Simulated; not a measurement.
# What other settings do to the phonons of (ZnSe)1(BeTe)2 [001] superlattice, started as zinc blende, part 2 of 2

Aim: a phonon run on (ZnSe)1(BeTe)2 [001] superlattice, started as zinc blende at the usual settings, then tests of other inputs against it.

DFT PBEsol, scalar-relativistic, plane waves, PAW.

So far: Set-up; Modes at Γ.

The structure was built from a prototype and need not be the compound's stable phase.

In doubt: the program warns that the response may not be converged on this k-mesh (step 2), which bears on the force constants and all frequencies.

**2. Modes at Γ (continued)**

Without the LO-TO term. Patterns of degenerate modes are one choice out of their space. Modes at Γ, with each element's share of the kinetic energy:

| mode | frequency (cm⁻¹) | symmetry | Be % | Se % | Te % | Zn % |
| --- | --- | --- | --- | --- | --- | --- |
| 1 | 0.0 | acoustic | 4 | 19 | 61 | 16 |
| 2 | 0.0 | acoustic | 4 | 19 | 61 | 16 |
| 3 | 0.0 | acoustic | 4 | 19 | 61 | 16 |
| 4 | 68.2 | B1 | 3 | 10 | 63 | 24 |
| 5 | 71.3 | B2 | 3 | 22 | 43 | 33 |
| 6 | 86.7 | B2 | 4 | 3 | 84 | 9 |
| 7 | 99.4 | B1 | 8 | 62 | 30 | 0 |
| 8 | 133.5 | A1 | 1 | 1 | 84 | 14 |
| 9 | 154.3 | A1 | 2 | 53 | 38 | 7 |
| 10 | 189.5 | B1 | 0 | 0 | 40 | 60 |
| 11 | 208.4 | B2 | 0 | 56 | 1 | 43 |
| 12 | 219.1 | A1 | 0 | 25 | 11 | 63 |
| 13 | 383.1 | B1 | 91 | 9 | 0 | 0 |
| 14 | 439.4 | B2 | 94 | 0 | 5 | 0 |
| 15 | 443.4 | B1 | 94 | 0 | 6 | 0 |
| 16 | 463.9 | B2 | 94 | 0 | 6 | 0 |
| 17 | 479.6 | A1 | 95 | 1 | 4 | 0 |
| 18 | 523.4 | A1 | 98 | 1 | 1 | 0 |

Displacements in mode 4 (68.2 cm⁻¹), the largest set to 1:
```
Be1 -0.72  0.72  0.00
Be2 -0.72  0.72  0.00
Se3 -0.58  0.58  0.00
Te4 -0.85  0.85  0.00
Te5  0.80 -0.80  0.00
Zn6  1.00 -1.00  0.00
```

Displacements in mode 14 (439.4 cm⁻¹), the largest set to 1:
```
Be1  1.00  1.00  0.00
Be2 -0.65 -0.65  0.00
Se3 -0.02 -0.02  0.00
Te4 -0.06 -0.06  0.00
Te5  0.05  0.05  0.00
Zn6  0.01  0.01  0.00
```

Before it was imposed, the acoustic sum rule was missed by 8.3e-5 eV/Å² and the charge sum rule by 0.017 e. Small misses are needed for a sound result but don't prove that mesh and cutoff are converged. The lowest optical mode is real, 68.2 cm⁻¹.

The log warns of the k mesh: “the force constants stand on the 8×8×8 k-mesh, whose period is 11.15 times the interband length at k = (0.0000, 0.0000, 0.0000), direct gap 1.866 eV, under 14: take them and everything formed from them as unconverged”.

**3. Test: a typed displacement of 0.01 Å**

The change under test: a typed displacement of 0.01 Å. A short step drowns in force noise and a long one picks up anharmonic terms. Against the base run the input also has finite displacements, to which this key belongs, in place of linear response, in the unit cell, no field response and no Raman tensors.

File input.yaml:

```yaml
crystal:
  lattice:
    - [2.807691952, 2.807691952, 0.0]
    - [-2.7953124722, 2.7953124722, 0.0]
    - [2.8015022121, 0.0061897399, 8.4436693613]
  atoms:
    - { symbol: Be, position: [0.3374288838, 0.6625711162, 0.3251422324] }
    - { symbol: Be, position: [0.671077023, 0.328922977, 0.6578459541] }
    - { symbol: Se, position: [0.4065367245, 0.0934632755, 0.1869265511] }
    - { symbol: Te, position: [0.7543838007, 0.7456161993, 0.4912323986] }
    - { symbol: Te, position: [0.0894195403, 0.4105804597, 0.8211609193] }
    - { symbol: Zn, position: [-0.0088459722, 0.0088459722, 0.0176919444] }
kpoints:
  mp_grid: { grid: [8, 8, 8] }
hamiltonian:
  xc: pbesol
scf:
  occupations: { method: fixed }
output:
  eigenvalues: true
phonons:
  method: fd
  supercell: [1, 1, 1]
  amplitude: 0.01
```

Started as:

```sh
dft run input.yaml --threads 4 --pin off --max-ram 14336MiB --backend cpu --events-out ev --progress --plain --runs-dir out
```

Numbers of over 12 decimals in the logs are rounded to 6 here.

The program printed:

```text
[...]
Crystal: 6 atoms, lattice volume = 132.538 Å³
Basis set: ecut = 420 eV, 2613 PW (Γ), exchange–correlation on 54×54×120 points (8 copies of the dense FFT grid, shifted against one another)
Bands: 39, of which v1, the nominal top of the filled ones, is band 32 counted from 1 (31 counted from 0)
Symmetry: 4 space group operations
k-points: 95 of 512 (time reversal used)
[...]
SCF iter   1: F=—  HF=-22691.571077 eV  |F-HF|=—  |Δ(HF+E_count)|=         —  Δρ=2.81e-3  dr2=1.30e-2  ethr=1.77e-3  ⟨swp⟩=5.4  Hψ=13707  notcnv=0  defer=434
[...]
SCF iter  10: F=-22691.566907 eV  HF=-22691.566907 eV  |F-HF|=8.00e-11  |Δ(HF+E_count)|=   1.43e-9  Δρ=3.78e-7  dr2=2.14e-10  ethr=1.56e-12  ⟨swp⟩=12.9  Hψ=20660  notcnv=0
SCF 1 converged in 10 iterations: F = -22691.566907 eV  dr2 = 2.14e-10
[...]
Symmetry: 1 space group operations
k-points: 260 of 512 (time reversal used)
[...]
iter 1 solved again at ethr=1.56e-7 eV; its pass at ethr=3.10e-3 eV (dr2=1.00e-4 eV) is discarded
[...]
SCF iter   8: F=-22691.566505 eV  HF=-22691.566505 eV  |F-HF|=1.82e-11  |Δ(HF+E_count)|=  3.35e-10  Δρ=1.92e-7  dr2=5.01e-11  ethr=1.00e-12  ⟨swp⟩=5.0  Hψ=39828  notcnv=0
SCF 2 converged in 8 iterations: F = -22691.566505 eV  dr2 = 5.01e-11
[...]
SCF iter   5: F=-22691.566496 eV  HF=-22691.566496 eV  |F-HF|=1.46e-11  |Δ(HF+E_count)|=  2.18e-11  Δρ=1.45e-7  dr2=2.20e-11  ethr=1.00e-12  ⟨swp⟩=5.0  Hψ=37274  notcnv=0
SCF 3 converged in 5 iterations: F = -22691.566496 eV  dr2 = 2.20e-11
[...]
SCF iter   8: F=-22691.566596 eV  HF=-22691.566596 eV  |F-HF|=2.18e-11  |Δ(HF+E_count)|=  2.91e-11  Δρ=1.26e-7  dr2=2.36e-11  ethr=1.00e-12  ⟨swp⟩=4.6  Hψ=37355  notcnv=0
SCF 4 converged in 8 iterations: F = -22691.566596 eV  dr2 = 2.36e-11
[...]
SCF iter   4: F=-22691.566600 eV  HF=-22691.566600 eV  |F-HF|=1.46e-11  |Δ(HF+E_count)|=  2.55e-11  Δρ=2.26e-7  dr2=5.76e-11  ethr=1.00e-12  ⟨swp⟩=5.0  Hψ=41941  notcnv=0
SCF 5 converged in 4 iterations: F = -22691.566600 eV  dr2 = 5.76e-11
[...]
SCF iter   8: F=-22691.566541 eV  HF=-22691.566541 eV  |F-HF|=3.64e-11  |Δ(HF+E_count)|=  6.22e-10  Δρ=1.61e-7  dr2=4.40e-11  ethr=1.00e-12  ⟨swp⟩=3.1  Hψ=41869  notcnv=0
SCF 6 converged in 8 iterations: F = -22691.566541 eV  dr2 = 4.40e-11
[...]
SCF iter   5: F=-22691.566536 eV  HF=-22691.566536 eV  |F-HF|=8.73e-11  |Δ(HF+E_count)|=  2.18e-11  Δρ=3.08e-7  dr2=7.91e-11  ethr=1.00e-12  ⟨swp⟩=5.0  Hψ=39695  notcnv=0
SCF 7 converged in 5 iterations: F = -22691.566536 eV  dr2 = 7.91e-11
[...]
SCF iter   7: F=-22691.566560 eV  HF=-22691.566560 eV  |F-HF|=3.64e-11  |Δ(HF+E_count)|=  9.75e-10  Δρ=2.04e-7  dr2=9.44e-11  ethr=1.00e-12  ⟨swp⟩=3.1  Hψ=42020  notcnv=0
SCF 8 converged in 7 iterations: F = -22691.566560 eV  dr2 = 9.44e-11
[...]
SCF iter   5: F=-22691.566557 eV  HF=-22691.566557 eV  |F-HF|=0.00e0  |Δ(HF+E_count)|=  6.55e-11  Δρ=1.28e-7  dr2=2.18e-11  ethr=1.00e-12  ⟨swp⟩=5.0  Hψ=33936  notcnv=0
SCF 9 converged in 5 iterations: F = -22691.566557 eV  dr2 = 2.18e-11
[...]
SCF iter   8: F=-22691.566488 eV  HF=-22691.566488 eV  |F-HF|=2.18e-11  |Δ(HF+E_count)|=  2.55e-11  Δρ=1.70e-7  dr2=6.14e-11  ethr=1.00e-12  ⟨swp⟩=3.7  Hψ=42390  notcnv=0
SCF 10 converged in 8 iterations: F = -22691.566488 eV  dr2 = 6.14e-11
[...]
SCF iter   4: F=-22691.566499 eV  HF=-22691.566499 eV  |F-HF|=5.82e-11  |Δ(HF+E_count)|=  3.64e-11  Δρ=2.79e-7  dr2=6.79e-11  ethr=1.00e-12  ⟨swp⟩=5.0  Hψ=40164  notcnv=0
SCF 11 converged in 4 iterations: F = -22691.566499 eV  dr2 = 6.79e-11
[...]
SCF iter   8: F=-22691.566588 eV  HF=-22691.566588 eV  |F-HF|=1.09e-11  |Δ(HF+E_count)|=  1.24e-10  Δρ=1.84e-7  dr2=5.29e-11  ethr=1.00e-12  ⟨swp⟩=3.6  Hψ=41033  notcnv=0
SCF 12 converged in 8 iterations: F = -22691.566588 eV  dr2 = 5.29e-11
[...]
SCF iter   6: F=-22691.566589 eV  HF=-22691.566589 eV  |F-HF|=0.00e0  |Δ(HF+E_count)|=  2.18e-11  Δρ=9.38e-8  dr2=4.53e-12  ethr=1.00e-12  ⟨swp⟩=5.0  Hψ=38942  notcnv=0
SCF 13 converged in 6 iterations: F = -22691.566589 eV  dr2 = 4.53e-12
SCF converged after 10 iterations
Free energy (F): -22691.566907 eV
[...]
Internal energy: -22691.566907 eV  (E = F + TS)
E sigma→0 (E₀):  -22691.566907 eV
Fermi energy:    7.608592 eV
[...]
--- Forces (eV/Å), atoms counted from 1 ---
  atom   1  Be     0.00000000     0.00000000    -0.00031210
  atom   2  Be     0.00000000    -0.00000000     0.00022427
  atom   3  Se    -0.00000000     0.00000000     0.00036017
  atom   4  Te    -0.00000000    -0.00000000    -0.00097528
  atom   5  Te     0.00000000     0.00000000     0.00087301
  atom   6  Zn     0.00000000     0.00000000    -0.00016983
  max |Σ_I F_I| component: 2.45e-7 eV/Å
--- Band table (eV; the first three rows and the last of 95) ---
  k-point 0: bands = [... 28 lower, 5.6105, 7.1972, 7.3613, 7.6086, 9.4750, 9.7163, 10.3088, 10.8582, ... 3 higher]
  k-point 1: bands = [... 28 lower, 5.6617, 7.0178, 7.2862, 7.5459, 9.4682, 9.8162, 10.3661, 10.7854, ... 3 higher]
  k-point 2: bands = [... 28 lower, 5.7912, 6.5878, 7.0871, 7.3883, 9.4257, 10.0284, 10.3807, 10.8950, ... 3 higher]
  k-point 94: bands = [... 28 lower, 4.4030, 4.4914, 4.7054, 4.8277, 9.8474, 10.0707, 10.0929, 11.0724, ... 3 higher]
--- Phonons: 12 displaced members + reference (amplitude 0.01 Å, Σ member SCF iterations 76) ---
  symmetry images taken by strict's conditions (phonons.symmetry_images: auto; settled by no image being taken that strict refuses)
  ASR residual: 4.619e-4 → 0.000e0 eV/Å²; symmetrization residual: 9.428e-5 eV/Å²
  largest component of a force at the reference: 9.8e-4 eV/Å
  ASR residual per site (eV/Å²): 2.23e-4 4.77e-5 4.62e-4 1.18e-4 1.12e-4 4.20e-5
[...]
density of states and harmonic sums: on the 16×16×8 q-mesh, interpolated from the force constants of a 1×1×1 supercell (no non-analytic term)
  largest difference from the sums on the solved wave vectors: F 4.81e-1 eV, S 7.39e-4 and C_V 2.58e-4 eV/K
  zero-point energy: 0.264073 eV/cell   skipped modes (ω ≤ 0): 3   left out of the sums: 8.14e-5 of the cell's modes: C_V's classical limit lies that fraction below 3 k_B per atom; for a crystal, a wire or a layer, F and S can be off by more, and a phonons.interpolated_qmesh denser along its periods is the remedy for the sampling
```

The job ended after 4.8 min (4 threads of Arm Neoverse V2, shared host; peak memory 1.3 GiB).

Numbers from this step:

| Quantity | Value |
| --- | --- |
| sum-rule residual before enforcement | 4.62e-4 eV/Å² |
| lowest optical zone-centre mode | 68.18 cm⁻¹ |

Without the LO-TO term. Patterns of degenerate modes are one choice out of their space. Modes at Γ, with each element's share of the kinetic energy:

(Unchanged from step 2.)

With finite displacements and a typed displacement of 0.01 Å in place of linear response, the modes at Γ move by less than 0.1 cm⁻¹.

**4. Outcome**

| Item | Value |
| --- | --- |
| highest optical mode at the zone centre (no LO-TO term), base | 523 cm⁻¹ |
| lowest optical zone-centre mode, base | 68.2 cm⁻¹ |
| highest optical mode at the zone centre (no LO-TO term), a typed displacement of 0.01 Å | 523 cm⁻¹ |
| lowest optical zone-centre mode, a typed displacement of 0.01 Å | 68.2 cm⁻¹ |

With finite displacements and a typed displacement of 0.01 Å in place of linear response, the modes at Γ move by less than 0.1 cm⁻¹. With the field response the log warns that the k mesh is coarse for the force constants too, so the frequencies may not be converged. Spin-orbit coupling is left out, which can matter for the heavy elements here. The starting cell was built on a prototype and not taken from a measurement, so the phase need not exist. These are harmonic frequencies at zero temperature: anharmonic shifts, linewidths and thermal expansion are left out.

[Logs are printed without paths, hosts, clocks, repeated set-up lines and the standing remarks that a program may print on its own settings, such as how far it seeks lower states.]

[Hosts, paths, dates, database ids (printed as entryN), source tags and the programs' standing remarks are cut or masked in the printed files.]
